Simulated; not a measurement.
# Simulated STM of Fe monolayer on Cr(110), started antiferromagnetic, part 4 of 5

Aim: Tersoff-Hamann images and vacuum spectra of Fe monolayer on Cr(110), started antiferromagnetic.

Plane-wave DFT, PBE, built-in PAW (the session's first sound run).

So far, work function, upper face (eV): step 2 (relaxing the slab) 4.68; step 3 (images and spectra) 4.68.

In doubt: warnings of the run leave room for a lower electronic state, so energies may not be the lowest and differences between runs may mislead.

## (4) Another functional: hamiltonian.xc = "r2scan"

This step: plane-wave DFT, r2SCAN, built-in PAW; Tersoff-Hamann images, but for the change named below.

The geometry is kept and the functional is r2SCAN; other changes against the main runs: but for the change named below files and cutoff 420 → 500.

Input file input.yaml:

```yaml
crystal:
  lattice:
    - [4.0729350596, 0.0, 0.0]
    - [0.0, 2.88, 0.0]
    - [0.0, 0.0, 25.084336568]
  atoms:
    - { symbol: Cr, position: [0.0, 0.0, 0.338856879] }
    - { symbol: Cr, position: [0.5, 0.5, 0.338856879] }
    - { symbol: Cr, position: [0.0, 0.5, 0.4200417062] }
    - { symbol: Cr, position: [0.5, 0.0, 0.4200417062] }
    - { symbol: Cr, position: [0.0, 0.0, 0.5005178864] }
    - { symbol: Cr, position: [0.5, 0.5, 0.500150776] }
    - { symbol: Cr, position: [0.0, 0.5, 0.5800066209] }
    - { symbol: Cr, position: [0.5, 0.0, 0.5803195408] }
    - { symbol: Fe, position: [0.0, 0.0, 0.6581144109], spin: 3.0 }
    - { symbol: Fe, position: [0.5, 0.5, 0.6564732878], spin: -3.0 }
magnetization:
  spin_polarized: true
kpoints:
  mp_grid: { grid: [16, 20, 1] }
hamiltonian:
  xc: r2scan
scf:
  occupations: { method: fermi_dirac, width: 0.05 }
  convergence: { dr2_threshold: 1.0e-09 }
  n_extra_bands: 22
efield:
  axis: 3
  dipole_correction: true
  ramp_position: 0.97
  ramp_width: 0.06
output:
  band_densities: [{ e_range: [-0.5, 0] }, { e_range: [0, 0.5] }]
  write_potential: true
  write_density: true
  volumetric_format: npy
```

Started as:

```bash
$ dft run input.yaml --threads 8 --pin off --max-ram 12288MiB --backend cpu --events-out ev --progress --plain --runs-dir out
```

Numbers of over 12 decimals in the logs are rounded to 6 here.

What it wrote:

```text
[...]
Crystal: 10 atoms, lattice volume = 294.241 Å³
Basis set: ecut = 500 eV, 7475 PW (Γ), exchange–correlation on 120×96×768 points (64 copies of the dense FFT grid, shifted against one another)
Bands: 94, of which v1, the nominal top of the filled ones, is band 72 counted from 1 (71 counted from 0)
Symmetry: 4 space group operations
k-points: 99 of 320
[...]
Starting moments: Σ|m| = 6 μB on 2 of 10 sites
[...]
SCF iter   1: F=—  HF=-36041.519777 eV  |F-HF|=—  |Δ(HF+E_count)|=         —  Δρ=6.79e-2 (↑6.77e-2 ↓6.79e-2)  dr2=6.17e1  dr2_τ=1.86e-1  dr2_m=1.65e-1  M=0.074 μB ∫|m|=6.236 μB  β_m=0.30  ethr=3.10e-3  p=-0.000 e·Å  D=-8.83e-7 V/Å  ΔV_dip=0.00 eV  dr2_dipole=5.31e0  V_vac-E_F(+/−)=6.75/6.75 eV  ⟨swp⟩=7.2  Hψ=83345  notcnv=0  defer=87
[...]
SCF iter  27: F=-36028.160842 eV  HF=-36028.160842 eV  |F-HF|=7.79e-10  |Δ(HF+E_count)|=  3.71e-10  Δρ=2.67e-7 (↑2.57e-7 ↓2.67e-7)  dr2=4.08e-10  dr2_τ=6.00e-12  dr2_m=1.42e-10  M=0.074 μB ∫|m|=25.276 μB  ethr=1.00e-12  p=-0.001 e·Å  D=-4.47e-4 V/Å  ΔV_dip=0.01 eV  dr2_dipole=1.66e-10  V_vac-E_F(+/−)=4.81/4.80 eV  ⟨swp⟩=11.5  Hψ=78751  notcnv=0
SCF 1 converged in 27 iterations: F = -36028.160842 eV  dr2 = 4.08e-10
[...]
Symmetry: 2 space group operations
k-points: 99 of 320 (time reversal used)
[...]
SCF iter   4: F=—  HF=-36028.160842 eV  |F-HF|=—  |Δ(HF+E_count)|=   4.76e-8  Δρ=2.66e-6 (↑2.53e-6 ↓2.66e-6)  dr2=3.83e-7  dr2_τ=1.01e-9  dr2_m=7.18e-9  M=0.074 μB ∫|m|=25.276 μB  β_m=1.20  ethr=1.00e-12  p=-0.001 e·Å  D=-4.49e-4 V/Å  ΔV_dip=0.01 eV  dr2_dipole=1.76e-7  V_vac-E_F(+/−)=4.81/4.80 eV  ⟨swp⟩=1.0  Hψ=58360  notcnv=0  κ⁻¹=3.2e-3(r=2)
WARN: an SCF from ferrimagnetic starting moments (2.92, -2.92, -2.29, 2.28, 2.14, -2.14, -2.05, 2.04, -3.00, -3.00 Bohr magnetons, atom by atom) was not made, by what the run has read of turns of its moments that order reads lower: the deck asks for what bars it, or types moments that do (magnetization.spin_polarized, in the input reference, names some of the keys), or the run goes by scf.lower_state_search: light, the default, which as a rule tries one only behind a close that has lost an order of both signs, or on which an open d or half-filled 4f shell of a PAW file has lost a moment that was set nearer to Hund's than to what is left; [rest of the remark cut]
[...]
this state was not tested for a lower state beside it, because the mixer in use, unlike msr1, does not test its closes by its own steps (another_mixer; see scf.mixing.algorithm and scf.lower_state_search)
SCF converged after 27 iterations
Magnetization: 0.0737 μB (72.0368 up, 71.9632 down)
Absolute magnetization: 25.2758 μB (∫|ρ↑−ρ↓|, with the PAW one-centre terms)
[...]
Per-site moments (μB) at R_I (Å): [(2.755126, 1.028838), (-2.755315, 1.028838), (-2.164953, 1.022860), (2.153970, 1.019770), (2.021347, 1.014559), (-2.025929, 1.019770), (-1.927141, 1.003010), (1.908990, 0.986791), (2.805323, 1.003010), (-2.704227, 0.986791)]
Free energy (F): -36028.160842 eV
[...]
Internal energy: -36028.111725 eV  (E = F + TS)
E sigma→0 (E₀):  -36028.136283 eV
Entropy (-TS):   -0.049117 eV (-4.912 meV/atom)
Fermi energy:    4.846769 eV
Dipole field:    D = -0.000433 V/Å  (p = -0.000704 e·Å, saw-weighted, corrected)
Work function:   Φ+ = 4.8135 eV   Φ− = 4.8027 eV
[...]
--- Band table (eV; the first three rows and the last of 198) ---
  k-point 0 ↑: bands = [... 68 lower, 4.3017, 4.3399, 4.6191, 5.3282, 5.4916, 5.6031, 5.7073, 5.9992, ... 18 higher]
  k-point 1 ↑: bands = [... 68 lower, 4.2845, 4.3365, 4.6108, 5.2149, 5.5059, 5.5646, 5.7954, 6.0201, ... 18 higher]
  k-point 2 ↑: bands = [... 68 lower, 4.2310, 4.3054, 4.6004, 5.0157, 5.4423, 5.5608, 5.9206, 5.9411, ... 18 higher]
  k-point 98 ↓: bands = [... 68 lower, 4.7008, 4.9522, 5.3763, 5.5662, 5.5860, 5.6492, 5.8231, 5.8772, ... 18 higher]
--- Band densities, each state counted as filled ---
  window                                       electrons  max residual (eV)  cut levels
  e_range: [-0.5, 0]                 1.915625 + 1.868750             3.4e-6           0
  e_range: [0, 0.5]                  1.593750 + 1.575000             2.3e-4           0
```

Elapsed: 21 min, on 8 threads of Arm Neoverse N1, shared host; peak memory 7.5 GiB.

This step gave:

- energy at zero smearing: -36028.1363 eV
- total moment: 0.07368 μB
- work function, upper face: 4.814 eV
- dipole along the normal: -7.04e-4 e·Å
- decay constant at -0.5 V: 1.186 Å⁻¹
- decay constant at +0.5 V: 1.117 Å⁻¹

Tip height over the top atom over a1 and a2. Constant current at the density 9.348e-05 e/Å^3, sample bias -0.5 V.

Ten even steps from '_' (3.476 Å) to '@' (3.528 Å):
```
==========------==============================------========
============================================================
============================================================
++++++++==========--------------------------==========++++++
******++++++======--------------------------======++++++****
####******++++====------::::::::::::::------====++++******##
%%######****++====----::::::......::::::----====++****######
%%%%%%####**++====--::::..............::::--====++**####%%%%
@@@@%%%%##**++====--::....__________....::--====++**##%%%%@@
@@@@@@%%####**++==--::..______________..::--==++**####%%@@@@
@@@@@@%%%%##**++==--::..______________..::--==++**##%%%%@@@@
@@@@@@@@%%##**++==--::..______________..::--==++**##%%@@@@@@
@@@@@@%%%%##**++==--::..______________..::--==++**##%%%%@@@@
@@@@@@%%####**++==--::..______________..::--==++**####%%@@@@
@@@@%%%%##**++====--::....__________....::--====++**##%%%%@@
%%%%%%####**++====--::::..............::::--====++**####%%%%
%%######****++====----::::::......::::::----====++****######
####******++++====------::::::::::::::------====++++******##
******++++++======--------------------------======++++++****
++++++++==========--------------------------==========++++++
============================================================
============================================================
==========------==============================------========
========--------==============================--------======
```
Columns: a1 from 0 to 0.967; rows upwards: a2 from 0 to 0.958.

Tip height over the top atom over a1 and a2. Constant current at the density 9.567e-05 e/Å^3, sample bias -0.5 V, tip polarisation 0.4 along the up spin.

Ten even steps from '_' (3.460 Å) to '@' (3.520 Å):
```
%%%%%%%%%%%%%%%%%%%%@@@@@@@@@@@@@@@@@@@@@@%%%%%%%%%%%%%%%%%%
%%%%%%%%%%%%%%%%%%%%%%%%@@@@@@@@@@@@@@%%%%%%%%%%%%%%%%%%%%%%
%%%%%%%%%%%%%%%%%%%%%%%%%%%%%%%%%%%%%%%%%%%%%%%%%%%%%%%%%%%%
%%%%%%%%%%%%######################################%%%%%%%%%%
%%%%%%%%%%######******************************######%%%%%%%%
%%%%%%%%####********++++++++++++++++++++++********####%%%%%%
%%%%%%####******++++======================++++******####%%%%
%%%%%%####****++====--------::::::--------====++****####%%%%
%%%%####****++====----::::..........::::----====++****####%%
%%%%####****++==----::......______......::----==++****####%%
%%%%####****++==--::....______________....::--==++****####%%
%%%%####**++++==--::....______________....::--==++++**####%%
%%%%####****++==--::....______________....::--==++****####%%
%%%%####****++==----::......______......::----==++****####%%
%%%%####****++====----::::..........::::----====++****####%%
%%%%%%####****++====--------::::::--------====++****####%%%%
%%%%%%####******++++======================++++******####%%%%
%%%%%%%%####********++++++++++++++++++++++********####%%%%%%
%%%%%%%%%%######******************************######%%%%%%%%
%%%%%%%%%%%%######################################%%%%%%%%%%
%%%%%%%%%%%%%%%%%%%%%%%%%%%%%%%%%%%%%%%%%%%%%%%%%%%%%%%%%%%%
%%%%%%%%%%%%%%%%%%%%%%%%@@@@@@@@@@@@@@%%%%%%%%%%%%%%%%%%%%%%
%%%%%%%%%%%%%%%%%%%%@@@@@@@@@@@@@@@@@@@@@@%%%%%%%%%%%%%%%%%%
%%%%%%%%%%%%%%%%%%@@@@@@@@@@@@@@@@@@@@@@@@@@%%%%%%%%%%%%%%%%
```
Columns: a1 from 0 to 0.967; rows upwards: a2 from 0 to 0.958.

Tip height over the top atom over a1 and a2. Constant current at the density 5.155e-05 e/Å^3, sample bias +0.5 V.

Ten even steps from '_' (3.480 Å) to '@' (3.513 Å):
```
@@@@@@@@@@%%####**++--::..__________..::--++**####%%@@@@@@@@
@@@@@@@@@@%%####**++--::....______....::--++**####%%@@@@@@@@
@@@@@@@@%%%%####**++==--::..______..::--==++**####%%%%@@@@@@
@@@@@@%%%%%%##****++==--::..........::--==++****##%%%%%%@@@@
%%%%%%%%%%%%##****++==----::......::----==++****##%%%%%%%%%%
%%%%%%%%%%####****++====--::::::::::--====++****####%%%%%%%%
##############******++==----::::::----==++******############
##############******++====----------====++******############
##############******++++==----------==++++******############
******########******++++====------====++++******########****
********######********++==============++********######******
**********####********++==============++********####********
********######********++==============++********######******
******########******++++====------====++++******########****
##############******++++==----------==++++******############
##############******++====----------====++******############
##############******++==----::::::----==++******############
%%%%%%%%%%####****++====--::::::::::--====++****####%%%%%%%%
%%%%%%%%%%%%##****++==----::......::----==++****##%%%%%%%%%%
@@@@@@%%%%%%##****++==--::..........::--==++****##%%%%%%@@@@
@@@@@@@@%%%%####**++==--::..______..::--==++**####%%%%@@@@@@
@@@@@@@@@@%%####**++--::....______....::--++**####%%@@@@@@@@
@@@@@@@@@@%%####**++--::..__________..::--++**####%%@@@@@@@@
@@@@@@@@@@%%####**++--::..__________..::--++**####%%@@@@@@@@
```
Columns: a1 from 0 to 0.967; rows upwards: a2 from 0 to 0.958.

Tip height over the top atom over a1 and a2. Constant current at the density 5.377e-05 e/Å^3, sample bias +0.5 V, tip polarisation 0.4 along the up spin.

Values in Å, 12 rows by 16 columns, each cell a mean:
```
3.55 3.55 3.54 3.52 3.50 3.47 3.45 3.44 3.43 3.44 3.46 3.48 3.51 3.53 3.54 3.55
3.55 3.55 3.53 3.52 3.50 3.47 3.45 3.44 3.43 3.44 3.46 3.49 3.51 3.53 3.54 3.55
3.55 3.54 3.53 3.52 3.50 3.48 3.46 3.44 3.44 3.45 3.46 3.49 3.51 3.53 3.54 3.55
3.54 3.54 3.53 3.52 3.50 3.48 3.46 3.44 3.44 3.45 3.47 3.49 3.51 3.52 3.54 3.54
3.54 3.54 3.53 3.52 3.50 3.48 3.46 3.45 3.44 3.45 3.47 3.49 3.51 3.52 3.53 3.54
3.54 3.54 3.53 3.52 3.50 3.48 3.46 3.45 3.45 3.45 3.47 3.49 3.51 3.52 3.53 3.54
3.54 3.54 3.53 3.52 3.50 3.48 3.46 3.45 3.45 3.45 3.47 3.49 3.51 3.52 3.53 3.54
3.54 3.54 3.53 3.52 3.50 3.48 3.46 3.45 3.44 3.45 3.47 3.49 3.51 3.52 3.53 3.54
3.55 3.54 3.53 3.52 3.50 3.48 3.46 3.44 3.44 3.45 3.46 3.49 3.51 3.52 3.54 3.54
3.55 3.54 3.53 3.52 3.50 3.47 3.45 3.44 3.44 3.45 3.46 3.49 3.51 3.53 3.54 3.55
3.55 3.55 3.54 3.52 3.50 3.47 3.45 3.44 3.43 3.44 3.46 3.48 3.51 3.53 3.54 3.55
3.55 3.55 3.54 3.52 3.50 3.47 3.45 3.44 3.43 3.44 3.46 3.48 3.51 3.53 3.54 3.55
```
Columns: a1 from 0 to 0.967; rows upwards: a2 from 0 to 0.958.

Site moment by atom:

```tsv
atom	site moment (μB)
Cr1	2.76
Cr2	-2.76
Cr3	-2.16
Cr4	2.15
Cr5	2.02
Cr6	-2.03
Cr7	-1.93
Cr8	1.91
Fe9	2.81
Fe10	-2.70
```

The work function comes to 4.81 eV, +0.14 eV from the first level.

[end of part 4 of 5]

[Logs are printed without paths, hosts, clocks, repeated set-up lines and the standing remarks that a program may print on its own settings, such as how far it seeks lower states.]

[Hosts, paths, dates, database ids (printed as entryN), source tags and the programs' standing remarks are cut or masked in the printed files.]
